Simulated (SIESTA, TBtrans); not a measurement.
# Transport through methylbenzenedithiolate between adatoms on two Au(111) faces, 3 x 3 cell, part 2 of 3

Which level of theory is enough for the transmission of methylbenzenedithiolate between adatoms on two Au(111) faces, 3 x 3 cell? The current runs along the third cell vector; the first and last atoms are layers of the leads.

SIESTA 5.4.2 and TBtrans 5.4.2; PBE, numerical atomic orbitals (DZP), PseudoDojo norm-conserving files converted to PSML; other levels are named step by step (the session's first sound run).

So far. Step 2 (One principal layer of the lead): SIESTA lists orbital radii in bohr. The longest on the lead's atoms, 6.13 bohr, is 3.24 Å, so two such orbitals overlap up to 6.49 Å; the nearest atoms of layers two apart are 9.78 Å apart. The projectors of the pseudopotentials let the Hamiltonian reach a little farther than the overlap.

## 3. Self-consistent junction, 0 V, case PBE, DZP

This step: PBE, numerical atomic orbitals (DZP), PseudoDojo norm-conserving files converted to PSML; periodic run of the junction (SIESTA 5.4.2).

The junction runs as a periodic cell, and its Hamiltonian is saved for the transmission.

File DEV.fdf:

```
SystemLabel DEV
NumberOfAtoms 89
NumberOfSpecies 4
%block ChemicalSpeciesLabel
  1 79 Au
  2 16 S
  3 6 C
  4 1 H
%endblock ChemicalSpeciesLabel
LatticeConstant 1.0 Ang
%block LatticeVectors
  8.845906 0.000000 0.000000
  4.422953 7.660779 0.000000
  0.000000 0.000000 30.454935
%endblock LatticeVectors
AtomicCoordinatesFormat Ang
%block AtomicCoordinatesAndAtomicSpecies
  0.000000 0.000000 1.203775 1
  1.474318 2.553593 1.203775 1
  2.948635 5.107186 1.203775 1
  2.948635 0.000000 1.203775 1
  4.422953 2.553593 1.203775 1
  5.897271 5.107186 1.203775 1
  5.897271 0.000000 1.203775 1
  7.371588 2.553593 1.203775 1
  8.845906 5.107186 1.203775 1
  1.474318 0.851198 3.611326 1
  2.948635 3.404791 3.611326 1
  4.422953 5.958384 3.611326 1
  4.422953 0.851198 3.611326 1
  5.897271 3.404791 3.611326 1
  7.371588 5.958384 3.611326 1
  7.371588 0.851198 3.611326 1
  8.845906 3.404791 3.611326 1
  10.320223 5.958384 3.611326 1
  2.948635 1.702395 6.018877 1
  4.422953 4.255988 6.018877 1
  5.897271 6.809581 6.018877 1
  5.897271 1.702395 6.018877 1
  7.371588 4.255988 6.018877 1
  8.845906 6.809581 6.018877 1
  8.845906 1.702395 6.018877 1
  10.320223 4.255988 6.018877 1
  11.794541 6.809581 6.018877 1
  4.422953 2.553593 8.185672 1
  6.250336 2.324974 9.645383 2
  6.240767 2.253113 11.422710 3
  4.396119 1.133024 11.562944 4
  8.096302 3.325562 11.612318 4
  5.210980 1.606790 12.104347 3
  7.286904 2.831404 12.147500 3
  5.221441 1.551588 13.500438 3
  7.311905 2.784141 13.554092 3
  9.177603 3.875685 13.584642 4
  4.410741 1.034379 14.009098 4
  6.261361 2.140234 14.232911 3
  8.464315 3.422553 14.281673 3
  9.010411 2.674359 14.865044 4
  8.106329 4.218335 14.942685 4
  6.203259 2.022573 16.015108 2
  4.422953 2.553593 17.454161 1
  1.474318 0.851198 19.620957 1
  2.948635 3.404791 19.620957 1
  4.422953 5.958384 19.620957 1
  4.422953 0.851198 19.620957 1
  5.897271 3.404791 19.620957 1
  7.371588 5.958384 19.620957 1
  7.371588 0.851198 19.620957 1
  8.845906 3.404791 19.620957 1
  10.320223 5.958384 19.620957 1
  2.948635 1.702395 22.028507 1
  4.422953 4.255988 22.028507 1
  5.897271 6.809581 22.028507 1
  5.897271 1.702395 22.028507 1
  7.371588 4.255988 22.028507 1
  8.845906 6.809581 22.028507 1
  8.845906 1.702395 22.028507 1
  10.320223 4.255988 22.028507 1
  11.794541 6.809581 22.028507 1
  0.000000 0.000000 24.436058 1
  1.474318 2.553593 24.436058 1
  2.948635 5.107186 24.436058 1
  2.948635 0.000000 24.436058 1
  4.422953 2.553593 24.436058 1
  5.897271 5.107186 24.436058 1
  5.897271 0.000000 24.436058 1
  7.371588 2.553593 24.436058 1
  8.845906 5.107186 24.436058 1
  1.474318 0.851198 26.843609 1
  2.948635 3.404791 26.843609 1
  4.422953 5.958384 26.843609 1
  4.422953 0.851198 26.843609 1
  5.897271 3.404791 26.843609 1
  7.371588 5.958384 26.843609 1
  7.371588 0.851198 26.843609 1
  8.845906 3.404791 26.843609 1
  10.320223 5.958384 26.843609 1
  2.948635 1.702395 29.251159 1
  4.422953 4.255988 29.251159 1
  5.897271 6.809581 29.251159 1
  5.897271 1.702395 29.251159 1
  7.371588 4.255988 29.251159 1
  8.845906 6.809581 29.251159 1
  8.845906 1.702395 29.251159 1
  10.320223 4.255988 29.251159 1
  11.794541 6.809581 29.251159 1
%endblock AtomicCoordinatesAndAtomicSpecies
XC.Functional GGA
XC.Authors PBE
PAO.BasisSize DZP
PAO.EnergyShift 0.01 Ry
PAO.SplitNorm 0.15
Mesh.Cutoff 300 Ry
ElectronicTemperature 300 K
Spin non-polarized
MaxSCFIterations 200
SCF.MustConverge true
SCF.DM.Tolerance 0.0001
SCF.H.Tolerance 0.001 eV
SCF.Mixer.Method Pulay
SCF.Mixer.Weight 0.05
SCF.Mixer.History 10
WriteMullikenPop 1
%block kgrid.MonkhorstPack
  4 0 0 0.0
  0 4 0 0.0
  0 0 2 0.0
%endblock kgrid.MonkhorstPack
%block TS.Elecs
  Left
  Right
%endblock TS.Elecs
%block TS.Elec.Left
  HS ELEC.TSHS
  chemical-potential Left
  semi-inf-direction -A3
  electrode-position 1
  bulk false
  Eta 0.0001 eV
  Out-of-core true
  tbt.Out-of-core false
%endblock TS.Elec.Left
%block TS.Elec.Right
  HS ELEC.TSHS
  chemical-potential Right
  semi-inf-direction +A3
  electrode-position end -1
  bulk false
  Eta 0.0001 eV
  Out-of-core true
  tbt.Out-of-core false
%endblock TS.Elec.Right
%block TS.ChemPots
  Left
  Right
%endblock TS.ChemPots
%block TS.ChemPot.Left
  mu V/2
  contour.eq
    begin
      C-Left
      T-Left
    end
%endblock TS.ChemPot.Left
%block TS.Contour.C-Left
  part circle
  from -130.0 eV + V/2 to -10 kT + V/2
  points 40
  method g-legendre
%endblock TS.Contour.C-Left
%block TS.Contour.T-Left
  part tail
  from prev to inf
  points 10
  method g-fermi
%endblock TS.Contour.T-Left
%block TS.ChemPot.Right
  mu -V/2
  contour.eq
    begin
      C-Right
      T-Right
    end
%endblock TS.ChemPot.Right
%block TS.Contour.C-Right
  part circle
  from -130.0 eV - V/2 to -10 kT - V/2
  points 40
  method g-legendre
%endblock TS.Contour.C-Right
%block TS.Contour.T-Right
  part tail
  from prev to inf
  points 10
  method g-fermi
%endblock TS.Contour.T-Right
TS.Elecs.Neglect.Principal true
TS.Contours.Eq.Pole 2.5 eV
%block TS.Contours.nEq
  neq
%endblock TS.Contours.nEq
%block TS.Contour.nEq.neq
  part line
  from -|V|/2 - 5 kT to |V|/2 + 5 kT
  delta 0.02 eV
  method mid-rule
%endblock TS.Contour.nEq.neq
SaveElectrostaticPotential true
DM.UseSaveDM true
SolutionMethod diagon
TS.HS.Save true
```

On the command line:

```bash
$ OMP_NUM_THREADS=1 mpirun -n 4 siesta DEV.fdf > dzp.scf0.out
```

Log:

```text
[set-up: chosen lines alone; mixer, timer, moment and ruler lines and repeats of a warning are left out throughout]
                           *  WELCOME TO SIESTA  *
reinit: Reading from file DEV.fdf
reinit: System Label: DEV
Semicore shell(s) with  8 electrons included in the valence for Au
# WARNING: This information might be incomplete!
siesta: System type = bulk
initatomlists: Number of atoms, orbitals, and projectors:     89  1553  1972
redata: Spin configuration                          = none
redata: Mesh Cutoff                                 =   300.0000 Ry
redata: Max. number of SCF Iter                     =      200
Total number of electrons:  1452.000000
siesta: k-grid: Number of k-points = 23
Attempting to read DM from file... Failed...
InitMesh: MESH = 80 x 80 x 320 = 2048000
InitMesh: Mesh cutoff (required, used) =   300.000   301.395 Ry
[...]
iscf     Eharris(eV)        E_KS(eV)     FreeEng(eV)     dDmax    Ef(eV) dHmax(eV)
   scf:    1  -297528.104930  -299243.485467  -299243.553836  1.933278  0.139274 91.742535
   scf:    2  -293486.632923  -298211.095665  -298211.206146  1.290840 -0.776136131.674373
   scf:    3  -299127.209028  -299884.886638  -299884.962040  1.067516 -0.719939 38.616550
   scf:    4  -300069.826794  -299998.990695  -299999.091083  0.257582 -1.259830 25.322617
   scf:    5  -300037.258390  -300027.980491  -300028.088959  0.095561 -1.380212 18.945112
   scf:    6  -299989.843731  -300079.792395  -300079.856042  1.084719 -2.357153 27.566203
   scf:    7  -300175.481253  -300138.385605  -300138.447589  0.520821 -2.491485 11.830689
   scf:    8  -300154.159156  -300154.819277  -300154.887369  0.431548 -2.668200  4.466890
   scf:    9  -300153.210044  -300154.201156  -300154.264466  0.056962 -2.675250  4.805330
   scf:   10  -300156.299681  -300155.364499  -300155.429523  0.023569 -2.678382  3.355033
   scf:   11  -300156.695581  -300156.341922  -300156.410947  0.077490 -2.696445  1.060097
   scf:   12  -300156.476339  -300156.452658  -300156.521085  0.014810 -2.691268  0.671476
   scf:   13  -300156.387641  -300156.466103  -300156.536264  0.045697 -2.689957  0.537911
   scf:   14  -300156.408689  -300156.442869  -300156.513236  0.011381 -2.693204  0.821444
   scf:   15  -300156.497699  -300156.497165  -300156.566587  0.030240 -2.693414  0.095965
   scf:   16  -300156.494072  -300156.497014  -300156.566805  0.008588 -2.695207  0.172118
   scf:   17  -300156.481467  -300156.495688  -300156.565179  0.013314 -2.696219  0.275537
   scf:   18  -300156.500685  -300156.501247  -300156.571174  0.010545 -2.698632  0.039078
   scf:   19  -300156.501986  -300156.501673  -300156.571717  0.001025 -2.700676  0.012720
   scf:   20  -300156.501741  -300156.501712  -300156.571789  0.000387 -2.701649  0.016922
   scf:   21  -300156.501733  -300156.501731  -300156.571850  0.000814 -2.702916  0.006120
   scf:   22  -300156.501741  -300156.501736  -300156.571870  0.000225 -2.703297  0.007581
   scf:   23  -300156.501750  -300156.501753  -300156.571922  0.000413 -2.704394  0.004975
   scf:   24  -300156.501740  -300156.501747  -300156.571926  0.000228 -2.704582  0.002600
   scf:   25  -300156.501747  -300156.501747  -300156.571927  0.000048 -2.704761  0.001597
   scf:   26  -300156.501736  -300156.501742  -300156.571927  0.000073 -2.705023  0.001468
   scf:   27  -300156.501745  -300156.501744  -300156.571928  0.000037 -2.705053  0.000663
SCF Convergence by DM+H criterion
max |DM_out - DM_in|         :     0.0000372066
max |H_out - H_in|      (eV) :     0.0006631669
SCF cycle converged after 27 iterations
[...]
siesta: E_KS(eV) =          -300156.5017
[...]
Max    2.102581    constrained
[...]
[... cut ...]
[...]
siesta: Final energy (eV):
siesta:  Band Struct. =  -48204.939056
siesta:       Kinetic =   86592.853331
siesta:       Hartree =  762145.441471
siesta:         Edftu =       0.000000
siesta:       Eso     =       0.000000
siesta:    Ext. field =       0.000000
siesta:         Exch. =  -49943.239025
siesta:         Corr. =   -3099.018640
siesta:     Bulk bias =       0.000000
siesta:   Exch.-corr. =  -53042.257665
siesta:  Ion-electron =-1620809.575991
siesta:       Ion-ion =  524957.037111
siesta:       Ekinion =       0.000000
siesta: D3 dispersion =       0.000000
siesta:         Total = -300156.501744
siesta:         Fermi =      -2.705053
[...]
WARNING: BASIS_ENTHALPY and BASIS_HARRIS_ENTHALPY files are deprecated. They will be removed in future releases.
[...]
dhscf: Vacuum level (max, mean) =    2.037172    1.831567 eV
[...]
Job completed
Job completed
```

It took 46 min on 4 MPI ranks of Arm Neoverse V1, shared host; peak memory 1.7 GiB.

This step gave:

```
free energy  : -300156.5719 eV
Fermi energy : -2.705 eV
orbitals     : 1553
```

This run is periodic; the leads' self-energies come in only at the next step. The largest force on an atom between the electrode layers is 2.2 eV/Å, so this geometry lies well off its minimum at this level.

## 4. Transmission at zero bias, case PBE, DZP

This step: PBE, numerical atomic orbitals (DZP), PseudoDojo norm-conserving files converted to PSML; Hamiltonian of the periodic cell between leads' self-energies (TBtrans 5.4.2).

T(E) comes from the Green function of the saved Hamiltonian with both leads attached, energy by energy.

File TBT.fdf:

```
TS.Voltage 0 eV
TBT.HS DEV.TSHS
%block TBT.k
  4 0 0 0.0
  0 4 0 0.0
  0 0 1 0.0
%endblock TBT.k
%block TBT.Contour.line
  from -1.02 eV to 1.02 eV
  delta 0.04 eV
  method mid-rule
%endblock TBT.Contour.line
TBT.T.Bulk true
TBT.DOS.Gf true
TBT.T.Eig 3
TBT.Elecs.Eta 0.0001 eV
%include DEV.fdf
```

On the command line:

```bash
$ OMP_NUM_THREADS=1 mpirun -n 4 tbtrans TBT.fdf > dzp.tbt0.out
```

Log:

```text
[set-up: chosen lines alone; mixer, timer, moment and ruler lines and repeats of a warning are left out throughout]
                           *  WELCOME TO TBtrans  *
reinit: Reading from file TBT.fdf
reinit: System Label: DEV
tbt: Number of transport k-points = 10
tbt: Electronic temperature (reference)             =  300.0000 K
tbt: No applied bias
tbt:           >> Electrodes <<
tbt: >> Left
tbt:   Chemical shift                               =    0.000000 eV
tbt:   Electronic temperature                       =  300.000000 K
tbt:   Electrode self-energy imaginary Eta          =  0.1000E-03 eV
tbt: >> Right
tbt:   Chemical shift                               =    0.000000 eV
tbt:   Electronic temperature                       =  300.000000 K
tbt:   Electrode self-energy imaginary Eta          =  0.1000E-03 eV
ts:              >> TBtrans contour <<
 Left principal cell is perfect!
 Right principal cell is perfect!
Region (35): [A]-device
  [ 28 -- 62 ]
  [ 1 -- 27 ]
  [ 28 -- 34 ]
  [ 63 -- 89 ]
  [ 45 -- 62 ]
Region (4): [TRI] device region
tbt: [memory] sum of electrode and sparse: 52.662 MB
tbt: Estimated file size of DEV.TBT.nc: 3.047 MB
[...]
Currents (ensure entire Fermi function window):
Left -> Right, V [V] / I [A]:  0.00000     V /  0.00000     A
Left -> Right, V [V] / P [W]:  0.00000     V /  0.00000     W
```

It took 31 min on 4 MPI ranks; peak memory 0.64 GiB.

This step gave:

| Quantity | Value |
| --- | --- |
| transmission at the Fermi level | 0.6654 |
| open channels of the lead | 7.685 |
| conductance | 0.6512 G₀ |

One spin. The transmission by energy, zero at the Fermi level:

```tsv
energy (eV)	transmission
-1.000	0.551
-0.960	0.505
-0.880	0.481
-0.840	0.516
-0.800	0.602
-0.720	0.958
-0.680	0.880
-0.640	0.558
-0.560	0.223
-0.520	0.173
-0.440	0.159
-0.400	0.177
-0.360	0.212
-0.280	0.341
-0.240	0.442
-0.200	0.579
-0.120	0.898
-0.080	0.926
-0.040	0.821
0.000	0.665
0.040	0.497
0.080	0.360
0.120	0.268
0.200	0.165
0.240	0.143
0.280	0.151
0.360	0.186
0.400	0.115
0.440	0.0571
0.520	0.0310
0.560	0.0270
0.640	0.0222
0.680	0.0205
0.720	0.0191
0.800	0.0170
0.840	0.0162
0.880	0.0155
0.960	0.0144
1.000	0.0140
```

At the mean Fermi level; k in fractions of b1, b2. Transmission by k:

```tsv
k1	k2	weight	t
-0.25	-1.09e-17	0.125	0.7109
0	0	0.0625	0.9833
0.5	2.17e-17	0.0625	0.6825
-0.25	0.25	0.125	0.6524
0	0.25	0.125	0.6749
0.25	0.25	0.125	0.6989
0.5	0.25	0.125	0.6477
-0.25	0.5	0.125	0.5613
0	0.5	0.0625	0.5967
0.5	0.5	0.0625	0.4914
```

One spin. The open channels of the lead by energy, zero at the Fermi level:

```tsv
energy (eV)	open channels of the lead
-1.000	5.69
-0.960	5.68
-0.880	5.69
-0.840	5.69
-0.800	5.69
-0.720	5.69
-0.680	5.69
-0.640	5.69
-0.560	5.81
-0.520	5.81
-0.440	6.56
-0.400	6.56
-0.360	6.56
-0.280	7.68
-0.240	7.68
-0.200	7.68
-0.120	7.68
-0.080	7.68
-0.040	7.68
0.000	7.68
0.040	7.68
0.080	7.68
0.120	7.68
0.200	7.68
0.240	7.31
0.280	7.31
0.360	7.31
0.400	7.31
0.440	7.31
0.520	7.31
0.560	7.31
0.640	7.31
0.680	7.31
0.720	7.31
0.800	7.31
0.840	7.31
0.880	7.31
0.960	7.31
1.000	7.31
```

The eigenchannel transmission by energy, zero at the Fermi level:

```tsv
energy (eV)	channel 1	channel 2
-1.000	0.546	0.00488
-0.920	0.474	0.00625
-0.880	0.474	0.00710
-0.800	0.592	0.00917
-0.720	0.947	0.0116
-0.640	0.544	0.0138
-0.600	0.320	0.0145
-0.520	0.161	0.0126
-0.440	0.150	0.00833
-0.360	0.206	0.00538
-0.320	0.262	0.00446
-0.240	0.439	0.00313
-0.160	0.748	0.00193
-0.120	0.897	0.00153
-0.040	0.820	0.00108
0.000	0.664	9.4e-4
0.040	0.496	8.3e-4
0.120	0.267	6.6e-4
0.160	0.207	6.0e-4
0.240	0.143	5.3e-4
0.320	0.175	5.3e-4
0.360	0.186	5.0e-4
0.440	0.0568	3.1e-4
0.520	0.0308	2.0e-4
0.600	0.0241	1.6e-4
0.640	0.0220	1.6e-4
0.720	0.0190	1.5e-4
0.800	0.0168	1.4e-4
0.880	0.0153	1.4e-4
0.920	0.0147	1.3e-4
1.000	0.0138	1.3e-4
```

The conductance is 0.651 G0. At the Fermi level one eigenchannel carries it, with T = 0.66 (means over the transverse mesh). By hand: With G0 = 2e²/h = 77.48 µS, G = 0.651 × 77.48 µS = 50.5 µS, a resistance of 19.8 kΩ a cell.

[end of part 2 of 3]

[Logs are printed without paths, hosts, clocks, repeated set-up lines and the standing remarks that a program may print on its own settings, such as how far it seeks lower states.]

[Hosts, paths, dates, database ids (printed as entryN), source tags and the programs' standing remarks are cut or masked in the printed files.]

[The hand estimate by Mott's formula is printed only where it lies within 25 % of the full integral.]
